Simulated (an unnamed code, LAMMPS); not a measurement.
# Elastic response of glassy CaAl2SiO6 (110 atoms), part 3 of 3

How stiff is glassy CaAl2SiO6 (110 atoms), and how do its levels respond to strain?

unnamed code; Kohn-Sham DFT, PBE, PAW (set soft_2), plane waves.

The cell: 22 Al, 11 Ca, 66 O and 11 Si. The quench rate of 10 K/ps is orders of magnitude faster than experiment. The network of bonds at the start is that of the classical potential that made the cell. The Brillouin zone is sampled at Γ only.

So far. Step 7 (Volume -6 %): The relaxation converged after 15 steps, 1.40 eV below its start, with a largest force component of 0.027 eV/Å. Step 7 (Volume -6 %): Volume -6 %: the energy stands 1.26 eV above that of the reference, at a pressure of 4.95 GPa.

**8. Volume +6 %**

The relaxed cell is scaled to another volume.

Input and log are left out; they have the form of those shown for this kind of step.

Elapsed: 3.7 min, on 4 threads of Intel Xeon Platinum 8375C at 2.90GHz (Ice Lake), shared host; peak memory 2.1 GiB.

The relaxation converged after 13 steps, 1.24 eV below its start, with a largest force component of 0.042 eV/Å.

Volume +6 %: the energy stands 0.929 eV above that of the reference, at a pressure of -3.54 GPa.

**9. Volume -10 %**

The relaxed cell is scaled to another volume.

Input and log are left out; they have the form of those shown for this kind of step.

It took 6.4 min on 4 threads of Intel Xeon Platinum 8375C at 2.90GHz (Ice Lake), shared host; peak memory 1.8 GiB; 23 min of CPU time.

The relaxation converged after 27 steps, 4.67 eV below its start, with a largest force component of 0.024 eV/Å.

Volume -10 %: the energy stands 3.28 eV above that of the reference, at a pressure of 7.51 GPa.

**10. Stretched by 1 % along x**

The relaxed cell is strained along x alone, which gives the stiffness along x and its coupling to y and z.

Contents of input.yaml:

```yaml
crystal:
  lattice:
    - [11.11931, 0.10278, 0.05299]
    - [0.10381, 11.30332, 0.03281]
    - [0.05352, 0.03281, 11.39749]
  atoms:
    [... the 110 atom lines of step 4 ...]
kpoints:
  mp_grid: { grid: [1, 1, 1] }
hamiltonian:
  xc: pbe
scf:
  occupations: { method: fermi_dirac, width: 0.05 }
output:
  forces: true
  eigenvalues: true
  stress: true
relax:
  f_tol: 0.05
  max_steps: 70
```

Command:

```bash
$ dft run input.yaml --threads 4 --pin off --max-ram 8192MiB --backend cpu --events-out ev --progress --plain --runs-dir out
```

Numbers of over 12 decimals in the logs are rounded to 6 here.

Output:

```text
[...]
Crystal: 110 atoms, lattice volume = 1432.330 Å³
Basis set: ecut = 420 eV, 27991 PW (Γ), exchange–correlation on 150×160×160 points (8 copies of the dense FFT grid, shifted against one another)
Bands: 418, of which v1, the nominal top of the filled ones, is band 308 counted from 1 (307 counted from 0)
Symmetry: 1 space group operations
[...]
k-points: 1
[...]
SCF iter   1: F=—  HF=-76408.092201 eV  |F-HF|=—  |Δ(HF+E_count)|=         —  Δρ=1.84e-3  dr2=5.38e-2  ethr=1.77e-3  ⟨swp⟩=7.0  Hψ=1983  notcnv=0  defer=84
[...]
SCF iter   5: F=—  HF=-76408.104481 eV  |F-HF|=—  |Δ(HF+E_count)|=   5.51e-5  Δρ=9.25e-5  dr2=1.15e-4  ethr=5.80e-8  ⟨swp⟩=2.0  Hψ=554  notcnv=0  defer=100
SCF iter   6: F=-76408.104492 eV  HF=-76408.104494 eV  |F-HF|=2.61e-6  |Δ(HF+E_count)|=   1.28e-5  Δρ=3.66e-5  dr2=1.81e-5  ethr=1.01e-8  ⟨swp⟩=17.0  Hψ=2497  notcnv=0
SCF 1 converged in 6 iterations: F = -76408.104492 eV  dr2 = 1.81e-5
[...]
relax step   1: F+E_penalty+E_count = -76408.10449168 eV  Δ(F+E_penalty+E_count) = +0.000e0 eV  max|allowed force component| = 3.075e-1 eV/Å  Δτ_max = 0.0000 Å  (6 SCF iters, dr2 threshold 6.25e-5 eV, accepted)
[...]
relax step   2: F+E_penalty+E_count = -76408.13942377 eV  Δ(F+E_penalty+E_count) = -3.493e-2 eV  max|allowed force component| = 1.821e-1 eV/Å  Δτ_max = 0.0218 Å  (6 SCF iters, dr2 threshold 5.91e-6 eV, accepted)
[...]
relax step   3: F+E_penalty+E_count = -76408.15800263 eV  Δ(F+E_penalty+E_count) = -1.858e-2 eV  max|allowed force component| = 7.267e-2 eV/Å  Δτ_max = 0.0175 Å  (8 SCF iters, accepted)
relax step   4: F+E_penalty+E_count = -76408.15962619 eV  Δ(F+E_penalty+E_count) = -1.624e-3 eV  max|allowed force component| = 8.744e-2 eV/Å  Δτ_max = 0.0345 Å  (8 SCF iters, accepted)
relax step   5: F+E_penalty+E_count = -76408.16375768 eV  Δ(F+E_penalty+E_count) = -4.131e-3 eV  max|allowed force component| = 5.035e-2 eV/Å  Δτ_max = 0.0189 Å  (7 SCF iters, accepted)
[...]
relax step   6: F+E_penalty+E_count = -76408.16464851 eV  Δ(F+E_penalty+E_count) = -8.908e-4 eV  max|allowed force component| = 2.293e-2 eV/Å  Δτ_max = 0.0054 Å  (7 SCF iters, accepted)
SCF converged after 7 iterations
Free energy (F): -76408.164649 eV
[...]
Internal energy: -76408.164649 eV  (E = F + TS)
E sigma→0 (E₀):  -76408.164649 eV
Fermi energy:    6.494768 eV
[...]
Σ components = -76408.164649   (vs F -76408.164649, Δ=0.00e0)
--- Forces (eV/Å), atoms counted from 1 ---
  atom   1  Al    -0.00269770    -0.00912777     0.00596762
  atom   2  Al    -0.00550681    -0.00551194    -0.00653160
  atom   3  Al    -0.00475679    -0.00164065    -0.00426035
  atom   4  Al     0.00161723     0.00010185    -0.00270330
[...]
atom 110  Si    -0.00357707    -0.00359143    -0.01109067
  max |Σ_I F_I| component: 7.65e-5 eV/Å
--- Stress (GPa, compression-positive) ---
       -1.236564      -0.061967       0.095557
       -0.061976      -0.529093       0.032054
        0.095564       0.032045      -0.510531
  P = ⅓ Tr σ = -0.7587 GPa (-7.587 kbar)
--- Band table (eV) ---
[...]
--- Relaxed structure (6 steps of the walk, 6 accepted, 0 SCFs on fresh bases) ---
  F+E_penalty+E_count = -76408.16464851 eV   max|allowed force component| = 2.293e-2 eV/Å
  atoms:
    - { symbol: Al, position: [0.203544, 0.289704, 0.420630] }
    - { symbol: Al, position: [0.079949, 0.798393, 0.526234] }
    - { symbol: Al, position: [0.960390, 0.871508, 0.765006] }
    - { symbol: Al, position: [0.593562, 0.128623, 0.870514] }
[...]
- { symbol: Si, position: [0.847827, 0.376768, 0.526210] }
```

It took 93 s on 4 threads of Intel Xeon Platinum 8375C at 2.90GHz (Ice Lake), shared host; peak memory 2 GiB.

The relaxation converged after 6 steps, 0.0602 eV below its start, with a largest force component of 0.023 eV/Å.

Stretched by 1 % along x: the energy stands 0.0584 eV above that of the reference, at a pressure of -0.759 GPa.

**11. Compressed by 1 % along x**

The relaxed cell is strained along x alone, which gives the stiffness along x and its coupling to y and z.

input.yaml, the sections that differ from step 10:

```yaml
crystal:
  lattice:
    - [10.89913, 0.10278, 0.05299]
    - [0.10175, 11.30332, 0.03281]
    - [0.05246, 0.03281, 11.39749]
  atoms:
    [... the 110 atom lines of step 4 ...]
# kpoints, hamiltonian, scf, output, relax: as in step 10
```

Output:

```text
[...]
Crystal: 110 atoms, lattice volume = 1403.967 Å³
Basis set: ecut = 420 eV, 27431 PW (Γ), exchange–correlation on 150×160×160 points (8 copies of the dense FFT grid, shifted against one another)
Bands: 418, of which v1, the nominal top of the filled ones, is band 308 counted from 1 (307 counted from 0)
Symmetry: 1 space group operations
[...]
k-points: 1
[...]
SCF iter   1: F=—  HF=-76408.082405 eV  |F-HF|=—  |Δ(HF+E_count)|=         —  Δρ=1.90e-3  dr2=5.52e-2  ethr=1.77e-3  ⟨swp⟩=7.0  Hψ=1983  notcnv=0  defer=80
[...]
SCF iter   5: F=—  HF=-76408.093011 eV  |F-HF|=—  |Δ(HF+E_count)|=   5.28e-5  Δρ=9.21e-5  dr2=1.11e-4  ethr=5.68e-8  ⟨swp⟩=2.0  Hψ=523  notcnv=0  defer=101
SCF iter   6: F=-76408.093021 eV  HF=-76408.093023 eV  |F-HF|=2.06e-6  |Δ(HF+E_count)|=   1.20e-5  Δρ=3.56e-5  dr2=1.65e-5  ethr=1.01e-8  ⟨swp⟩=13.0  Hψ=2604  notcnv=0
SCF 1 converged in 6 iterations: F = -76408.093021 eV  dr2 = 1.65e-5
[...]
relax step   1: F+E_penalty+E_count = -76408.09302097 eV  Δ(F+E_penalty+E_count) = +0.000e0 eV  max|allowed force component| = 3.102e-1 eV/Å  Δτ_max = 0.0000 Å  (6 SCF iters, dr2 threshold 6.25e-5 eV, accepted)
[...]
relax step   2: F+E_penalty+E_count = -76408.13062982 eV  Δ(F+E_penalty+E_count) = -3.761e-2 eV  max|allowed force component| = 2.042e-1 eV/Å  Δτ_max = 0.0166 Å  (6 SCF iters, dr2 threshold 6.02e-6 eV, accepted)
[...]
relax step   3: F+E_penalty+E_count = -76408.15204858 eV  Δ(F+E_penalty+E_count) = -2.142e-2 eV  max|allowed force component| = 6.176e-2 eV/Å  Δτ_max = 0.0188 Å  (6 SCF iters, dr2 threshold 2.61e-6 eV, accepted)
relax step   4: F+E_penalty+E_count = -76408.11203807 eV  Δ(F+E_penalty+E_count) = +4.001e-2 eV  max|allowed force component| = 3.028e-1 eV/Å  Δτ_max = 0.0913 Å  (9 SCF iters, rejected (line search))
relax step   5: F+E_penalty+E_count = -76408.15852061 eV  Δ(F+E_penalty+E_count) = -6.472e-3 eV  max|allowed force component| = 5.438e-2 eV/Å  Δτ_max = 0.0333 Å  (9 SCF iters, accepted)
relax step   6: F+E_penalty+E_count = -76408.14281403 eV  Δ(F+E_penalty+E_count) = +1.571e-2 eV  max|allowed force component| = 1.803e-1 eV/Å  Δτ_max = 0.0693 Å  (9 SCF iters, rejected (line search))
[...]
relax step   7: F+E_penalty+E_count = -76408.15992108 eV  Δ(F+E_penalty+E_count) = -1.400e-3 eV  max|allowed force component| = 3.011e-2 eV/Å  Δτ_max = 0.0157 Å  (9 SCF iters, accepted)
SCF converged after 9 iterations
Free energy (F): -76408.159921 eV
[...]
Internal energy: -76408.159921 eV  (E = F + TS)
E sigma→0 (E₀):  -76408.159921 eV
Fermi energy:    6.707207 eV
[...]
Σ components = -76408.159921   (vs F -76408.159921, Δ=0.00e0)
--- Forces (eV/Å), atoms counted from 1 ---
  atom   1  Al     0.00143616     0.01278260    -0.00748478
  atom   2  Al     0.00938571     0.00070869     0.00185019
  atom   3  Al     0.00444369    -0.00222963     0.00412572
  atom   4  Al     0.00862744     0.01745481     0.00353026
[...]
atom 110  Si    -0.00170809     0.00394971     0.00703889
  max |Σ_I F_I| component: 9.93e-5 eV/Å
--- Stress (GPa, compression-positive) ---
        1.262173       0.090776      -0.072468
        0.090765       0.533638      -0.034441
       -0.072461      -0.034451       0.537242
  P = ⅓ Tr σ = 0.7777 GPa (7.777 kbar)
--- Band table (eV) ---
[...]
--- Relaxed structure (7 steps of the walk, 5 accepted, 0 SCFs on fresh bases) ---
  F+E_penalty+E_count = -76408.15992108 eV   max|allowed force component| = 3.011e-2 eV/Å
  atoms:
    - { symbol: Al, position: [0.203552, 0.289726, 0.421779] }
    - { symbol: Al, position: [0.079575, 0.798288, 0.525077] }
    - { symbol: Al, position: [0.961014, 0.871108, 0.764726] }
    - { symbol: Al, position: [0.596824, 0.130040, 0.870299] }
[...]
- { symbol: Si, position: [0.847651, 0.377429, 0.525237] }
```

Wall time 1.8 min (4 threads); peak memory 2 GiB.

The relaxation converged after 7 steps, 0.0669 eV below its start, with a largest force component of 0.030 eV/Å.

Compressed by 1 % along x: the energy stands 0.0631 eV above that of the reference, at a pressure of 0.778 GPa.

**12. Sheared by 2 % in xy**

A shear of the relaxed cell gives the modulus that volume changes can't reach.

input.yaml, the sections that differ from step 11:

```yaml
crystal:
  lattice:
    - [11.01025, 0.21287, 0.05299]
    - [0.21581, 11.30435, 0.03281]
    - [0.05332, 0.03334, 11.39749]
  atoms:
    [... the 110 atom lines of step 4 ...]
# kpoints, hamiltonian, scf, output, relax: as in step 11
```

Output:

```text
[...]
Crystal: 110 atoms, lattice volume = 1418.007 Å³
Basis set: ecut = 420 eV, 27687 PW (Γ), exchange–correlation on 150×160×160 points (8 copies of the dense FFT grid, shifted against one another)
Bands: 418, of which v1, the nominal top of the filled ones, is band 308 counted from 1 (307 counted from 0)
Symmetry: 1 space group operations
[...]
k-points: 1
[...]
SCF iter   1: F=—  HF=-76408.022052 eV  |F-HF|=—  |Δ(HF+E_count)|=         —  Δρ=1.87e-3  dr2=5.45e-2  ethr=1.77e-3  ⟨swp⟩=7.0  Hψ=1982  notcnv=0  defer=81
[...]
SCF iter   6: F=-76408.033636 eV  HF=-76408.033638 eV  |F-HF|=2.46e-6  |Δ(HF+E_count)|=   1.24e-5  Δρ=3.61e-5  dr2=1.72e-5  ethr=1.01e-8  ⟨swp⟩=14.0  Hψ=2716  notcnv=0
SCF 1 converged in 6 iterations: F = -76408.033636 eV  dr2 = 1.72e-5
[...]
relax step   1: F+E_penalty+E_count = -76408.03363574 eV  Δ(F+E_penalty+E_count) = +0.000e0 eV  max|allowed force component| = 6.324e-1 eV/Å  Δτ_max = 0.0000 Å  (6 SCF iters, dr2 threshold 6.25e-5 eV, accepted)
[...]
relax step   2: F+E_penalty+E_count = -76408.09914886 eV  Δ(F+E_penalty+E_count) = -6.551e-2 eV  max|allowed force component| = 3.683e-1 eV/Å  Δτ_max = 0.0318 Å  (5 SCF iters, dr2 threshold 2.50e-5 eV, accepted)
[...]
relax step   3: F+E_penalty+E_count = -76408.13460768 eV  Δ(F+E_penalty+E_count) = -3.546e-2 eV  max|allowed force component| = 8.018e-2 eV/Å  Δτ_max = 0.0289 Å  (6 SCF iters, dr2 threshold 8.48e-6 eV, accepted)
relax step   4: F+E_penalty+E_count = -76408.06507875 eV  Δ(F+E_penalty+E_count) = +6.953e-2 eV  max|allowed force component| = 2.777e-1 eV/Å  Δτ_max = 0.1253 Å  (10 SCF iters, rejected (line search))
relax step   5: F+E_penalty+E_count = -76408.14804202 eV  Δ(F+E_penalty+E_count) = -1.343e-2 eV  max|allowed force component| = 5.206e-2 eV/Å  Δτ_max = 0.0611 Å  (9 SCF iters, accepted)
relax step   6: F+E_penalty+E_count = -76408.13861648 eV  Δ(F+E_penalty+E_count) = +9.426e-3 eV  max|allowed force component| = 1.413e-1 eV/Å  Δτ_max = 0.1000 Å  (9 SCF iters, rejected (line search))
relax step   7: F+E_penalty+E_count = -76408.15196002 eV  Δ(F+E_penalty+E_count) = -3.918e-3 eV  max|allowed force component| = 5.789e-2 eV/Å  Δτ_max = 0.0372 Å  (9 SCF iters, accepted)
[...]
relax step   8: F+E_penalty+E_count = -76408.15434859 eV  Δ(F+E_penalty+E_count) = -2.389e-3 eV  max|allowed force component| = 2.849e-2 eV/Å  Δτ_max = 0.0500 Å  (8 SCF iters, accepted)
SCF converged after 8 iterations
Free energy (F): -76408.154349 eV
[...]
Internal energy: -76408.154349 eV  (E = F + TS)
E sigma→0 (E₀):  -76408.154349 eV
Fermi energy:    6.553989 eV
[...]
--- Forces (eV/Å), atoms counted from 1 ---
  atom   1  Al     0.01208624    -0.00093712    -0.00456445
  atom   2  Al     0.01025146    -0.00474909    -0.00654208
  atom   3  Al     0.00202443    -0.01000319    -0.00849607
  atom   4  Al    -0.01602321     0.00834968    -0.00429381
  atom   5  Al     0.00640373    -0.01415158    -0.00274747
  atom   6  Al    -0.00715205     0.00968008    -0.00041354
  atom   7  Al     0.00883412    -0.00258429     0.00153766
  atom   8  Al     0.00234662    -0.00394899     0.00402884
  atom   9  Al     0.01150182     0.00353288    -0.01241161
  atom  10  Al    -0.01000836     0.00121332     0.01361474
  atom  11  Al     0.00286320    -0.01387704     0.00015705
  atom  12  Al    -0.00075951     0.00681236     0.01336954
  atom  13  Al    -0.02106967    -0.00267999     0.00606803
  atom  14  Al     0.00338708    -0.00477724     0.00866927
[...]
atom 109  Si    -0.00587080     0.01031972    -0.00325960
  atom 110  Si    -0.00551425    -0.00265993     0.00870461
  max |Σ_I F_I| component: 7.70e-5 eV/Å
--- Stress (GPa, compression-positive) ---
       -0.185916      -0.658011       0.159293
       -0.658022      -0.112772      -0.162783
        0.159299      -0.162793       0.114744
  P = ⅓ Tr σ = -0.0613 GPa (-0.613 kbar)
--- Band table (eV) ---
[...]
--- Relaxed structure (8 steps of the walk, 6 accepted, 0 SCFs on fresh bases) ---
  F+E_penalty+E_count = -76408.15434859 eV   max|allowed force component| = 2.849e-2 eV/Å
  atoms:
    - { symbol: Al, position: [0.203333, 0.288707, 0.420424] }
    - { symbol: Al, position: [0.079659, 0.796766, 0.524185] }
    - { symbol: Al, position: [0.960559, 0.871526, 0.764226] }
    - { symbol: Al, position: [0.591982, 0.129604, 0.870956] }
[...]
- { symbol: Si, position: [0.847918, 0.377161, 0.525966] }
```

It took 2.2 min on 4 threads; peak memory 2 GiB.

The relaxation converged after 8 steps, 0.121 eV below its start, with a largest force component of 0.028 eV/Å.

Sheared by 2 % in xy: the energy stands 0.0687 eV above that of the reference, at a pressure of -0.0613 GPa.

**13. Pressure against volume**

Atoms are relaxed at each volume, in the scaled cell.

```tsv
volume change (%)	volume (Å³/atom)	energy change (meV/atom)	pressure (GPa)	largest move on relaxing (Å)	bonds	gap (eV)
-10	11.603	29.83	7.51	1.11	209	3.83
-6	12.119	11.50	4.95	0.62	207	3.71
-3	12.506	2.81	2.33	0.39	205	3.59
+0	12.892	0.00	0.01	-	202	3.51
+3	13.279	2.12	-1.70	0.35	200	3.34
+6	13.666	8.44	-3.54	0.49	200	3.21
```

**14. Uniaxial strain and shear**

Stress (GPa, compression positive) less that of the relaxed cell, atoms relaxed:

```tsv
strain	xx	yy	zz	xy	energy change (meV/atom)
stretched by 1 % along x	-1.258	-0.539	-0.512	-0.067	0.53
compressed by 1 % along x	1.241	0.524	0.535	0.085	0.57
sheared by 2 % in xy	-0.207	-0.123	0.113	-0.663	0.62
```

**15. Findings**

The bulk modulus, from the slope of pressure against ln V over the three points nearest the relaxed volume, is 67.3 GPa; between neighbouring points the slope runs 59, 83, 76, 58 and 64 GPa from the smallest volume up, without a steady fall, so no pressure derivative is given, and the cell yields more easily when compressed beyond -6 %. The count of bonds runs from 200 to 209 over the series, so at some points contacts cross the cutoffs. At -10 % and -6 % some atom moved by over 0.5 Å on relaxing, so those points may sit in another local minimum. The gap goes from 3.83 eV at the smallest volume to 3.21 eV at the largest, -3.8 eV per unit of ln V by a straight line, on the run's k-points. In the Cartesian axes of the cell, finite differences give C11 = 125, C12 = 53.1, C13 = 52.4 and C66 = 33.2 GPa (the shear of 2 % is the engineering strain, εxy = 0.01). The mean of C11, C12 and C13, which equals the bulk modulus in a cubic or isotropic solid, is 76.8 GPa: it lies 14 % over the bulk modulus from the volumes. For an isotropic solid C66 would equal (C11 − C12)/2 = 35.9 GPa; so small a sample needn't be isotropic, and C66 rests on one shear. With the bulk modulus and C66 as K and G, Young's modulus would be about 85 GPa and Poisson's ratio 0.29.

**Limits.** Strains are finite and relaxations stop at the force tolerance of the input, which can leave moduli too stiff; they are those of a static cell at zero temperature. Volumes are changed with the cell's shape held, so in an anisotropic solid the modulus lies over the one under free hydrostatic load. The program notes that the SCF threshold of the relaxations is loose for the stress.

The DFT runs together took 32 min of wall time.

[Logs are printed without paths, hosts, clocks, repeated set-up lines and the standing remarks that a program may print on its own settings, such as how far it seeks lower states.]

[Hosts, paths, dates, database ids (printed as entryN), source tags and the programs' standing remarks are cut or masked in the printed files.]
